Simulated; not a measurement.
Entries from a set of simulations; values are calculated unless marked as measured.

```json
{"subject": "LaVIn2, from a guessed structure to a relaxed one", "lattice_ang": [[2.3486, -5.5485, 0.0], [2.3486, 5.5485, 0.0], [0.0, 0.0, 7.3409]], "atoms": [["La", 0.0744, 0.9256, 0.75], ["La", 0.9256, 0.0744, 0.25], ["In", 0.6328, 0.3672, 0.4459], ["In", 0.3672, 0.6328, 0.9459], ["In", 0.3672, 0.6328, 0.5541], ["In", 0.6328, 0.3672, 0.0541], ["V", 0.7953, 0.2047, 0.75], ["V", 0.2047, 0.7953, 0.25]], "method": "DFT, PBEsol, plane-wave PAW, files of the set soft_1, scalar-relativistic, ferromagnetic start, cell and ions relaxed at zero pressure; PAW set soft_1", "program": "unnamed code", "settings": "cutoff 420 eV, 7×7×4 k-mesh, Fermi-Dirac occupations, smearing width 0.05 eV, collinear spin, PAW set soft 1, starting moments 0 0 0 0 0 0 2 2 μB", "cost": "1 run, 3.6 min in all on 4 threads of Arm Neoverse V2, shared host (the runs of this entry)", "notes": "In doubt: warnings of the run leave room for a lower electronic state, so energies may not be the lowest and differences between runs may mislead. The run is spin-polarised, with a total moment of 4.86 μB a cell (absolute 5.72). The program’s warnings: other magnetic order. Spin-orbit coupling is left out, which can matter for elements this heavy. The program estimates, without running it, that another magnetic order lies lower than the one relaxed here.", "results": {"space_group_relaxed": "Cmcm", "conventional_cell": "a = 4.697, b = 11.097, c = 7.341 Å; α = 90.0°, β = 90.0°, γ = 90.0°", "volume_per_atom": "23.92 Å³ (guess 23.26)", "total_moment": "4.86 μB in the cell of 8 atoms"}}
```

[Logs are printed without paths, hosts, clocks, repeated set-up lines and the standing remarks that a program may print on its own settings, such as how far it seeks lower states.]

[Hosts, paths, dates, database ids (printed as entryN), source tags and the programs' standing remarks are cut or masked in the printed files.]
